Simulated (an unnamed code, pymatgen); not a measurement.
## Powder patterns of Mg2TiMn4Co with pymatgen

Wanted: positions, intensities and indices of the lines of Mg2TiMn4Co. The structure is made up (other elements in a known structure type) and was relaxed with DFT (PBE) in that symmetry; it need not be stable.

Library: pymatgen 2026.9.24; kinematic powder X-ray diffraction, neutral independent atoms without anomalous dispersion, Lorentz-polarisation factor of an unpolarised beam without monochromator. For the neutron runs: kinematic powder neutron diffraction, constant wavelength, bound coherent scattering lengths of natural elements, Lorentz factor 1/(sin² θ cos θ), nuclear scattering alone.

## Run 1: Mo Kα (mean) X-rays, λ = 0.71073 Å

File sample.cif:

```cif
data_sample
_cell_length_a 6.12664
_cell_length_b 8.59461
_cell_length_c 4.30584
_cell_angle_alpha 90.0000
_cell_angle_beta 90.0000
_cell_angle_gamma 90.0000
_space_group_name_H-M_alt 'Cmmm'
_space_group_IT_number 65
loop_
_space_group_symop_operation_xyz
  'x,y,z'
  '-x,-y,-z'
  '-x,-y,z'
  'x,y,-z'
  'x,-y,-z'
  '-x,y,z'
  '-x,y,-z'
  'x,-y,z'
  'x+1/2,y+1/2,z'
  '-x+1/2,-y+1/2,-z'
  '-x+1/2,-y+1/2,z'
  'x+1/2,y+1/2,-z'
  'x+1/2,-y+1/2,-z'
  '-x+1/2,y+1/2,z'
  '-x+1/2,y+1/2,-z'
  'x+1/2,-y+1/2,z'
loop_
_atom_site_label
_atom_site_type_symbol
_atom_site_fract_x
_atom_site_fract_y
_atom_site_fract_z
_atom_site_occupancy
  Co1 Co 0.000000 0.000000 0.500000 1
  Mn1 Mn 0.76365 0.000000 0.000000 1
  Mn2 Mn 0.750000 0.750000 0.500000 1
  Ti1 Ti 0.000000 0.500000 0.500000 1
  Mg1 Mg 0.000000 0.25259 0.000000 1
```

File run.py:

```python
from pymatgen.analysis.diffraction.xrd import XRDCalculator
from pymatgen.core import Structure

s = Structure.from_file("sample.cif")
print(s.composition.formula, "|", len(s), "sites | density %.3f g/cm^3" % s.density)
calc = XRDCalculator(wavelength="MoKa")
pat = calc.get_pattern(s, two_theta_range=(1, 20))
print("2theta      d       I   hkl x multiplicity")
for tt, d, i, hkls in zip(pat.x, pat.d_hkls, pat.y, pat.hkls):
    if i >= 1:
        print("%7.3f %7.4f %7.2f  " % (tt, d, i) + " ".join("(" + " ".join(map(str, h["hkl"])) + ")x%d" % h["multiplicity"] for h in hkls))
```

```console
$ python run.py
```

```text
Mg4 Ti2 Mn8 Co2 | 16 sites | density 5.495 g/cm^3
2theta      d       I   hkl x multiplicity
  8.169  4.9888    1.44  (1 1 0)x4
  9.468  4.3058    3.50  (0 0 1)x2
  9.487  4.2973    3.48  (0 2 0)x2
 13.323  3.0633    1.71  (2 0 0)x2
 13.419  3.0417    3.53  (0 2 1)x4
 16.370  2.4961    1.63  (2 0 1)x4
 16.381  2.4944    1.83  (2 2 0)x4
 18.953  2.1584  100.00  (2 2 1)x8
 19.002  2.1529   25.03  (0 0 2)x2
 19.040  2.1487   24.87  (0 4 0)x2
```

Run time: 1.2 s on 4 threads of Arm Neoverse V2, on a shared host, peak memory 0.16 GiB.

10 lines are printed; the strongest is 221 at 18.95° (d = 2.158 Å).

## Run 2: neutrons of λ = 1.1545 Å

File run.py:

```python
from pymatgen.analysis.diffraction.neutron import NDCalculator
from pymatgen.io.cif import CifParser

s = CifParser("sample.cif", occupancy_tolerance=1.01).parse_structures(primitive=False)[0]
print(s.composition.formula, "|", len(s), "sites | density %.3f g/cm^3" % s.density)
calc = NDCalculator(wavelength=1.1545)
pat = calc.get_pattern(s, two_theta_range=(1, 45))
print("2theta      d       I   hkl x multiplicity")
for tt, d, i, hkls in zip(pat.x, pat.d_hkls, pat.y, pat.hkls):
    if i >= 1:
        print("%7.3f %7.4f %7.2f  " % (tt, d, i) + " ".join("(" + " ".join(map(str, h["hkl"])) + ")x%d" % h["multiplicity"] for h in hkls))
```

```console
$ python run.py
```

```text
Mg4 Ti2 Mn8 Co2 | 16 sites | density 5.495 g/cm^3
2theta      d       I   hkl x multiplicity
 13.289  4.9888   11.38  (1 1 0)x4
 15.409  4.3058   22.24  (0 0 1)x2
 15.440  4.2973   22.13  (0 2 0)x2
 20.401  3.2596   17.05  (1 1 1)x8
 21.723  3.0633   50.28  (2 0 0)x2
 21.880  3.0417  100.00  (0 2 1)x4
 25.704  2.5952    4.06  (1 3 0)x4
 26.743  2.4961   14.94  (2 0 1)x4
 26.761  2.4944   15.48  (2 2 0)x4
 30.106  2.2227    6.49  (1 3 1)x8
 31.024  2.1584    4.22  (2 2 1)x8
 31.105  2.1529    1.09  (0 0 2)x2
 31.169  2.1487    1.10  (0 4 0)x2
 33.779  1.9869    4.20  (3 1 0)x4
 33.959  1.9767    3.71  (1 1 2)x8
 34.902  1.9249    9.22  (0 2 2)x4
 34.945  1.9226    9.18  (0 4 1)x4
 37.322  1.8041    2.11  (3 1 1)x8
 38.261  1.7614   34.56  (2 0 2)x4
 38.314  1.7591   34.41  (2 4 0)x4
 40.623  1.6629    3.57  (3 3 0)x4
 40.776  1.6570    3.44  (1 3 2)x8
 41.487  1.6298   13.75  (2 2 2)x8
 41.524  1.6284   13.18  (2 4 1)x8
 43.692  1.5513    1.11  (3 3 1)x8
 43.884  1.5448    4.95  (1 5 1)x8
 44.613  1.5208    1.15  (0 4 2)x4
```

It took 1.1 s on 4 threads of Arm Neoverse V2, with other jobs on the host, peak memory 0.16 GiB.

27 lines are printed; the strongest is 021 at 21.88° (d = 3.042 Å).

**Reading.** The cell of run 1 is orthorhombic, Cmmm. All indices obey h+k=2n, so the lattice is C-centred (C). The space group sets no further condition on zones or rows. Absences alone leave C222, Cmm2, C2mm, Cm2m and Cmmm; intensities must choose among them.

[Logs are printed without paths, hosts, clocks, repeated set-up lines and the standing remarks that a program may print on its own settings, such as how far it seeks lower states.]

[A formula made up here can match a known compound.]
